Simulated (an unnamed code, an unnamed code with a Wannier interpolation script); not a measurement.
**Settings in Wannier-interpolated G0W0: K3GaF6 (Fm-3m)**

Wanted: errors and cost of interpolated bands of K3GaF6 (Fm-3m) under coarser or faulty settings.

Program: the unnamed code. Level of theory: maximally localised Wannier functions, LDA, plane waves, PAW. Results are calculated unless marked as measured.

## Step 1: The structure

The structure is cubic, space group Fm-3m (No. 225). Conventional cell: a = 8.665 Å, b = 8.665 Å, c = 8.665 Å, α = 90.00°, β = 90.00°, γ = 90.00°. Nearest to K lie 12 F at 3.08 Å. Nearest to K lie 6 F at 2.45 Å. Nearest to Ga lie 6 F at 1.88 Å. Nearest to F lie 1 Ga at 1.88 Å and 5 K at 2.45 to 3.08 Å. Farther neighbours and most contacts between anions are not listed.

Structure file:

```cif
data_structure
_symmetry_space_group_name_H-M 'Fm-3m'
_symmetry_Int_Tables_number 225
_cell_length_a 8.6649
_cell_length_b 8.6649
_cell_length_c 8.6649
_cell_angle_alpha 90.000
_cell_angle_beta 90.000
_cell_angle_gamma 90.000
_cell_volume 650.56
loop_
_atom_site_label
_atom_site_type_symbol
_atom_site_symmetry_multiplicity
_atom_site_Wyckoff_symbol
_atom_site_fract_x
_atom_site_fract_y
_atom_site_fract_z
_atom_site_occupancy
K1 K 8 c 0.25000 0.75000 0.75000 1
K2 K 4 a 0.00000 0.00000 0.00000 1
Ga1 Ga 4 b 0.50000 0.00000 0.00000 1
F1 F 24 e 0.28249 0.00000 0.00000 1
```

Geometry: measured cell, ions relaxed with LDA. The runs that relaxed it are not among those shown. The default PAW set here is soft_2. Its files were made with PBE.

## Step 2: Wannier model on 8×8×8

Localised functions give a small Hamiltonian that interpolates between mesh points at no cost.

Input file input.yaml:

```yaml
crystal:
  lattice:
    - [0.0, 4.33245, 4.33245]
    - [4.33245, 0.0, 4.33245]
    - [4.33245, 4.33245, 0.0]
  atoms:
    - { symbol: K, position: [0.25, 0.25, 0.25] }
    - { symbol: K, position: [0.75, 0.75, 0.75] }
    - { symbol: K, position: [0.0, 0.0, 0.0] }
    - { symbol: Ga, position: [0.5, 0.5, 0.5] }
    - { symbol: F, position: [0.7175099285, 0.2824900715, 0.2824900715] }
    - { symbol: F, position: [0.2824900715, 0.7175099285, 0.2824900715] }
    - { symbol: F, position: [0.2824900715, 0.7175099285, 0.7175099285] }
    - { symbol: F, position: [0.7175099285, 0.2824900715, 0.7175099285] }
    - { symbol: F, position: [0.2824900715, 0.2824900715, 0.7175099285] }
    - { symbol: F, position: [0.7175099285, 0.7175099285, 0.2824900715] }
kpoints:
  mp_grid: { grid: [4, 4, 4] }
hamiltonian:
  xc: lda
scf:
  occupations: { method: fixed }
  n_extra_bands: 86
output:
  wannier:
    kmesh: [8, 8, 8]
    projections:
      - { species: F, l: p, shell: 2 }
      - { species: Ga, l: s, shell: 4 }
      - { species: Ga, l: p, shell: 4 }
      - { species: K, l: s, shell: 4 }
    minimise: true
    write_hr: true
    seedname: w
    conv_tol: 1.0e-07
    max_iter: 4000
    disentanglement:
      window: [-1.74, 27.02]
      frozen_window: [-1.74, 9.97]
      conv_tol: 1.0e-08
```

Started as:

```bash
dft run input.yaml --threads 4 --pin off --max-ram 18432MiB --backend cpu --events-out ev --progress --plain --runs-dir out
```

Numbers of over 12 decimals in the logs are rounded to 6 here.

The program printed:

```text
scf.n_extra_bands = 86 over 41 filled bands (N_el = 82.0): the run solves 127 bands
Engine: dft, aarch64-unknown-linux-gnu
Pseudopotentials: kind: paw
Pseudopotential: K, paw, valence charge 9, recommended cutoff 420 eV (normal), K.paw
Pseudopotential: Ga, paw, valence charge 13, recommended cutoff 420 eV (normal), Ga.paw
Pseudopotential: F, paw, valence charge 7, recommended cutoff 420 eV (normal), F.paw
Functional definition: SPW92
  exchange = slater_x
  correlation = pw_c
Crystal: 10 atoms, lattice volume = 162.641 Å³
Basis set: ecut = 420 eV, 3143 PW (Γ)
Bands: 127, of which v1, the nominal top of the filled ones, is band 41 counted from 1 (40 counted from 0)
Symmetry: 48 space group operations
Space group: Fm-3m (ITA 225), of the structure as read, at distance tolerance 5.5e-5 Å
k-points: 8 of 64
Non-local potential: K, projectors of the file, l = 0: 3, l = 1: 2, l = 2: 2
Non-local potential: Ga, projectors of the file, l = 0: 2, l = 1: 2, l = 2: 3, l = 3: 1
Non-local potential: F, projectors of the file, l = 0: 2, l = 1: 2, l = 2: 1
PAW form: soft (Blöchl's): semilocal exchange-correlation on the pseudo side does not see the compensation charge
PAW frozen core: K, regenerated for the run's functional, and the local potential with it (the file was generated under x = pbe(κ = 0.804, μ = 0.219515), c = pbe(β = 0.066725))
PAW frozen core: Ga, regenerated for the run's functional, and the local potential with it (the file was generated under x = pbe(κ = 0.804, μ = 0.219515), c = pbe(β = 0.066725))
PAW frozen core: F, regenerated for the run's functional, and the local potential with it (the file was generated under x = pbe(κ = 0.804, μ = 0.219515), c = pbe(β = 0.066725))
PAW one-centre angular grid: K, 110 points (default); XC on 64 Gauss nodes
PAW one-centre angular grid: Ga, 590 points (default); XC on 64 Gauss nodes
PAW one-centre angular grid: F, 110 points (default); XC on 64 Gauss nodes
Initial density: superposition of atomic densities (neutral atoms: chi_scale 0, normalization atom), corrected by the library's trained network
Initial wavefunctions: pseudopotential atomic-orbital guess
Functional: x = slater, c = lda
SCF iter   1: F=—  HF=-12969.828149 eV  |F-HF|=—  |Δ(HF+E_count)|=         —  Δρ=1.72e-2  dr2=3.41e-1  ethr=1.77e-3  ⟨swp⟩=4.6  Hψ=3725  notcnv=0  defer=659
preconditioner: auto → Resta (q_TF=auto, 2.434 Å⁻¹)  ε∞=1.7  [insulator: Δε(μ)=5.593 eV  Ē_g=31.393 eV  n_scr=50 (ndim 8)  ℏωp=26.4 eV  f_vac=0.141  ε∞_Penn≈1.7]
SCF iter   2: F=—  HF=-12969.735865 eV  |F-HF|=—  |Δ(HF+E_count)|=   9.23e-2  Δρ=6.64e-3  dr2=2.68e-2  ethr=4.16e-4  ⟨swp⟩=2.0  Hψ=1287  notcnv=0  defer=663
SCF iter   3: F=—  HF=-12969.727114 eV  |F-HF|=—  |Δ(HF+E_count)|=   8.75e-3  Δρ=1.95e-3  dr2=3.04e-3  ethr=3.26e-5  ⟨swp⟩=2.1  Hψ=684  notcnv=0  defer=670
SCF iter   4: F=—  HF=-12969.726172 eV  |F-HF|=—  |Δ(HF+E_count)|=   9.41e-4  Δρ=4.06e-4  dr2=1.38e-4  ethr=3.71e-6  ⟨swp⟩=2.1  Hψ=651  notcnv=0  defer=670
SCF iter   5: F=—  HF=-12969.726085 eV  |F-HF|=—  |Δ(HF+E_count)|=   8.69e-5  Δρ=7.75e-5  dr2=5.81e-6  ethr=1.68e-7  ⟨swp⟩=2.0  Hψ=593  notcnv=0  defer=650
SCF iter   6: F=—  HF=-12969.726226 eV  |F-HF|=—  |Δ(HF+E_count)|=   1.41e-4  Δρ=2.27e-5  dr2=3.89e-7  ethr=7.09e-9  ⟨swp⟩=2.6  Hψ=863  notcnv=0  defer=648
SCF iter   7: F=-12969.726226 eV  HF=-12969.726226 eV  |F-HF|=2.02e-10  |Δ(HF+E_count)|=   3.92e-7  Δρ=2.32e-6  dr2=6.00e-9  ethr=1.22e-10  ⟨swp⟩=13.6  Hψ=8342  notcnv=0
SCF 1 converged in 7 iterations: F = -12969.726226 eV  dr2 = 6.00e-9
[...]
NSCF: frozen V_eff on 32 k-points
the Wannier pass solved 32 of the 512 points of its mesh, and has the states at the others by symmetry: states obtained by the crystal's operations at points that were solved too leave a residual of 5.64e-13 eV (read by the count's bands and the next), within 5.56e-6 eV
SCF converged after 7 iterations
Free energy (F): -12969.726226 eV
Harris-Foulkes:  -12969.726226 eV  (|F-HF|=2.02e-10)
Internal energy: -12969.726226 eV  (E = F + TS)
E sigma→0 (E₀):  -12969.726226 eV
Fermi energy:    1.109172 eV
--- Per-component energies (eV) ---
  E_band       = -610.485930
  E_kinetic    = 2110.108642
  E_local      = -8103.601550  (includes V_loc(G=0)·N_el)
  E_nonlocal   = 938.554775
  E_hartree    = 3263.956252
  E_xc         = -934.475048
  E_vxc        = -1153.946249  (∫ρ·V_xc dr)
  E_paw        = -5278.783346  (= ΣΔE_a)
  E_vpaw       = -929.526814  (= ΣTr[D̂ρ^β])
  E_aug_tail   = 0.012275  (compensation charges beyond the density's cutoff)
  E_ewald      = -4968.678716
  E_core_change = 3.180490  (= ΣΔE_core)
  E_smearing   = -0.000000  (= −TS)
  E_closure    = -0.000000  (closes the sum)
  Σ components = -12969.726226   (vs F -12969.726226, Δ=0.00e0)
--- Band table (eV; the first three rows and the last of 8) ---
  k-point 0: bands = [... 37 lower, 0.6295, 1.1092, 1.1092, 1.1092, 6.9740, 10.3502, 10.3502, 10.9371, ... 82 higher]
  k-point 1: bands = [... 37 lower, 0.7337, 1.0429, 1.0429, 1.0649, 7.6190, 10.4954, 10.6420, 10.6420, ... 82 higher]
  k-point 2: bands = [... 37 lower, 0.8004, 0.9879, 0.9879, 1.0123, 8.8519, 9.3376, 11.2193, 11.2193, ... 82 higher]
  k-point 7: bands = [... 37 lower, 0.7222, 0.7990, 0.9816, 0.9816, 9.3352, 9.9983, 9.9983, 10.5300, ... 82 higher]
Wannier search: line search 1 of at most 4000: gauge-dependent spread (as the search counts it) 102.0998692 Å², largest recent change 6.9e0 Å² and fall left 4.0e0 Å² against conv_tol 1.0e-7 Å², 0 stops escaped
```

Wall time 3.3 min (4 threads of Arm Neoverse V1, shared host); peak memory 4.2 GiB.

Numbers from this step:

```yaml
gauge_invariant_spread: 36.61 Å²
diagonal_spread: 0.02148 Å²
off_diagonal_spread: 2.998 Å²
total_spread: 39.63 Å²
least_projectability: 3.81e-13
localisation_steps: 41
disentanglement_steps: 259
r_m_s_interpolation_error: 0.001225 eV
r_m_s_error_near_the_gap: 0.001335 eV
```

Near the gap the model misses directly solved bands by 1.3 meV r.m.s. and by 15 meV at most in the window tested. This tests the starting bands, not the corrections carried with them.

## Step 3: Wannier model on 4×4×4

Changes to input.yaml since step 2:

```diff
@@ -25,3 +25,3 @@
   wannier:
-    kmesh: [8, 8, 8]
+    kmesh: [4, 4, 4]
     projections:
```

The program printed:

```text
[...]
Crystal: 10 atoms, lattice volume = 162.641 Å³
Basis set: ecut = 420 eV, 3143 PW (Γ)
Bands: 127, of which v1, the nominal top of the filled ones, is band 41 counted from 1 (40 counted from 0)
Symmetry: 48 space group operations
[...]
k-points: 8 of 64
[...]
SCF iter   1: F=—  HF=-12969.828149 eV  |F-HF|=—  |Δ(HF+E_count)|=         —  Δρ=1.72e-2  dr2=3.41e-1  ethr=1.77e-3  ⟨swp⟩=4.6  Hψ=3725  notcnv=0  defer=659
[...]
SCF iter   7: F=-12969.726226 eV  HF=-12969.726226 eV  |F-HF|=2.02e-10  |Δ(HF+E_count)|=   3.92e-7  Δρ=2.32e-6  dr2=6.00e-9  ethr=1.22e-10  ⟨swp⟩=13.6  Hψ=8342  notcnv=0
SCF 1 converged in 7 iterations: F = -12969.726226 eV  dr2 = 6.00e-9
[...]
NSCF: frozen V_eff on 11 k-points
[...]
SCF converged after 7 iterations
Free energy (F): -12969.726226 eV
[...]
Internal energy: -12969.726226 eV  (E = F + TS)
E sigma→0 (E₀):  -12969.726226 eV
Fermi energy:    1.109172 eV
[...]
--- Band table (eV; the first three rows and the last of 8) ---
  k-point 0: bands = [... 37 lower, 0.6295, 1.1092, 1.1092, 1.1092, 6.9740, 10.3502, 10.3502, 10.9371, ... 82 higher]
  k-point 1: bands = [... 37 lower, 0.7337, 1.0429, 1.0429, 1.0649, 7.6190, 10.4954, 10.6420, 10.6420, ... 82 higher]
  k-point 2: bands = [... 37 lower, 0.8004, 0.9879, 0.9879, 1.0123, 8.8519, 9.3376, 11.2193, 11.2193, ... 82 higher]
  k-point 7: bands = [... 37 lower, 0.7222, 0.7990, 0.9816, 0.9816, 9.3352, 9.9983, 9.9983, 10.5300, ... 82 higher]
[...]
WARN: <dir> 112 periodic images of 112 elements of H(R) lie 4.88e-4 to 1.95e-3 Å beyond their element's nearest image, near the 9.77e-4 Å window within which an element is shared among its images; whether they share it moves the interpolated H(k) by 1.3e-3 eV (Frobenius norm, root mean square over the Brillouin zone); at the model's own mesh points H(k) does not change
```

The job ended after 22 s (4 threads; peak memory 0.85 GiB; 76 s of CPU time).

This step gave:

```
gauge-invariant spread     : 32.48 Å²
diagonal spread            : 0.04674 Å²
off-diagonal spread        : 3.000 Å²
total spread               : 35.53 Å²
least projectability       : -1.00e-16
localisation steps         : 28
disentanglement steps      : 164
r.m.s. interpolation error : 0.008933 eV
r.m.s. error near the gap  : 0.009755 eV
```

Near the gap the model misses directly solved bands by 9.8 meV r.m.s. and by 158 meV at most in the window tested. This tests the starting bands, not the corrections carried with them.

Frozen up to 8.86 eV; above it the model need not follow the bands. The electronic bands at the labelled points (eV, zero at the valence-band top; v1 is the highest filled band, c1 the lowest empty one):

```tsv
point	v4	v3	v2	v1	c1	c2	c3	c4
Γ	-0.48	0.00	0.00	0.00	5.86	10.34	11.58	12.47
halfway	-0.43	-0.13	-0.13	-0.01	6.69	9.56	11.47	11.58
X	-0.55	-0.31	-0.31	-0.01	8.03	8.43	10.52	11.36
halfway	-0.49	-0.29	-0.29	-0.03	8.09	8.51	9.95	11.61
U	-0.39	-0.26	-0.23	-0.06	8.11	8.75	9.23	11.81
jump to K	-0.39	-0.26	-0.23	-0.06	8.11	8.70	9.15	11.19
halfway	-0.32	-0.10	-0.09	-0.06	6.83	9.60	10.95	11.60
Γ	-0.48	0.00	0.00	0.00	5.86	10.34	11.58	12.47
halfway	-0.38	-0.07	-0.07	-0.04	6.51	9.89	11.01	11.96
L	-0.31	-0.12	-0.12	-0.10	7.74	8.23	10.57	11.77
halfway	-0.33	-0.21	-0.13	-0.12	7.91	8.40	9.88	11.52
W	-0.39	-0.31	-0.13	-0.13	8.23	8.90	8.91	10.77
halfway	-0.46	-0.31	-0.24	-0.04	8.14	8.54	9.81	11.09
X	-0.55	-0.31	-0.31	-0.01	8.03	8.43	10.52	11.36
```

The same for Kohn-Sham, solved directly:

```tsv
point	v4	v3	v2	v1	c1	c2	c3	c4
Γ	-0.48	0.00	0.00	0.00	5.86	9.24	9.24	9.83
X	-0.55	-0.31	-0.31	-0.01	8.03	8.43	9.33	9.66
U	-0.39	-0.26	-0.23	-0.06	8.14	8.69	8.98	9.62
K	-0.39	-0.26	-0.23	-0.06	8.14	8.69	8.98	9.62
Γ	-0.48	0.00	0.00	0.00	5.86	9.24	9.24	9.83
L	-0.31	-0.12	-0.12	-0.10	7.74	8.23	10.11	10.11
W	-0.39	-0.31	-0.13	-0.13	8.23	8.89	8.89	9.42
X	-0.55	-0.31	-0.31	-0.01	8.03	8.43	9.33	9.66
```

## Step 4: A faulty Wannier input

Changes to input.yaml since step 3:

```diff
@@ -37,4 +37,4 @@
     disentanglement:
-      window: [-1.74, 27.02]
-      frozen_window: [-1.74, 9.97]
+      window: [-1.74, 6.97]
+      frozen_window: [-1.74, 6.77]
       conv_tol: 1.0e-08
```

The program printed:

```text
scf.n_extra_bands = 86 over 41 filled bands (N_el = 82.0): the run solves 127 bands
Engine: dft, aarch64-unknown-linux-gnu
Pseudopotentials: kind: paw
Pseudopotential: K, paw, valence charge 9, recommended cutoff 420 eV (normal), K.paw
Pseudopotential: Ga, paw, valence charge 13, recommended cutoff 420 eV (normal), Ga.paw
Pseudopotential: F, paw, valence charge 7, recommended cutoff 420 eV (normal), F.paw
Functional definition: SPW92
  exchange = slater_x
  correlation = pw_c
Crystal: 10 atoms, lattice volume = 162.641 Å³
Basis set: ecut = 420 eV, 3143 PW (Γ)
Bands: 127, of which v1, the nominal top of the filled ones, is band 41 counted from 1 (40 counted from 0)
Symmetry: 48 space group operations
Space group: Fm-3m (ITA 225), of the structure as read, at distance tolerance 5.5e-5 Å
k-points: 8 of 64
Non-local potential: K, projectors of the file, l = 0: 3, l = 1: 2, l = 2: 2
Non-local potential: Ga, projectors of the file, l = 0: 2, l = 1: 2, l = 2: 3, l = 3: 1
Non-local potential: F, projectors of the file, l = 0: 2, l = 1: 2, l = 2: 1
PAW form: soft (Blöchl's): semilocal exchange-correlation on the pseudo side does not see the compensation charge
PAW frozen core: K, regenerated for the run's functional, and the local potential with it (the file was generated under x = pbe(κ = 0.804, μ = 0.219515), c = pbe(β = 0.066725))
PAW frozen core: Ga, regenerated for the run's functional, and the local potential with it (the file was generated under x = pbe(κ = 0.804, μ = 0.219515), c = pbe(β = 0.066725))
[...]
NSCF: frozen V_eff on 11 k-points
the Wannier pass solved 11 of the 64 points of its mesh, and has the states at the others by symmetry: states obtained by the crystal's operations at points that were solved too leave a residual of 5.07e-13 eV (read by the count's bands and the next), within 6.67e-6 eV
SCF converged after 7 iterations
Free energy (F): -12969.726226 eV
Harris-Foulkes:  -12969.726226 eV  (|F-HF|=2.02e-10)
Internal energy: -12969.726226 eV  (E = F + TS)
E sigma→0 (E₀):  -12969.726226 eV
Fermi energy:    1.109172 eV
--- Per-component energies (eV) ---
  E_band       = -610.485930
  E_kinetic    = 2110.108642
  E_local      = -8103.601550  (includes V_loc(G=0)·N_el)
  E_nonlocal   = 938.554775
  E_hartree    = 3263.956252
  E_xc         = -934.475048
  E_vxc        = -1153.946249  (∫ρ·V_xc dr)
  E_paw        = -5278.783346  (= ΣΔE_a)
  E_vpaw       = -929.526814  (= ΣTr[D̂ρ^β])
  E_aug_tail   = 0.012275  (compensation charges beyond the density's cutoff)
  E_ewald      = -4968.678716
  E_core_change = 3.180490  (= ΣΔE_core)
  E_smearing   = -0.000000  (= −TS)
  E_closure    = -0.000000  (closes the sum)
  Σ components = -12969.726226   (vs F -12969.726226, Δ=0.00e0)
--- Band table (eV; the first three rows and the last of 8) ---
  k-point 0: bands = [... 37 lower, 0.6295, 1.1092, 1.1092, 1.1092, 6.9740, 10.3502, 10.3502, 10.9371, ... 82 higher]
  k-point 1: bands = [... 37 lower, 0.7337, 1.0429, 1.0429, 1.0649, 7.6190, 10.4954, 10.6420, 10.6420, ... 82 higher]
  k-point 2: bands = [... 37 lower, 0.8004, 0.9879, 0.9879, 1.0123, 8.8519, 9.3376, 11.2193, 11.2193, ... 82 higher]
  k-point 7: bands = [... 37 lower, 0.7222, 0.7990, 0.9816, 0.9816, 9.3352, 9.9983, 9.9983, 10.5300, ... 82 higher]
Error: output.wannier: at mesh point 0 (counted from 0) output.wannier.disentanglement.window holds 17 states for 25 functions, beside 0 of inner shells that are left out. Raise the window's top, and output.wannier.disentanglement.top_band where it is typed. No Wannier file is written
```

The job ended after 13 s (4 threads; peak memory 0.85 GiB).

The self-consistent loop converged; the step after it was not made. The program's words: output.wannier: at mesh point 0 (counted from 0) output.wannier.disentanglement.window holds 17 states for 25 functions, beside 0 of inner shells that are left out. Raise the window's top, and output.wannier.disentanglement.top_band where it is typed. No Wannier file is written

The fault put into this input: an outer window with too few states.

(Continued in part 2 of 2.)

[Paths, hosts, dates, memory and timing lines, banners, echoed tables and standing remarks are left out of the program output.]

[Logs are printed without paths, hosts, clocks, repeated set-up lines and the standing remarks that a program may print on its own settings, such as how far it seeks lower states.]

[Runs of the session that timed out or met a known fault of the program may be left out.]

[Hosts, paths, dates, database ids (printed as entryN), source tags and the programs' standing remarks are cut or masked in the printed files.]
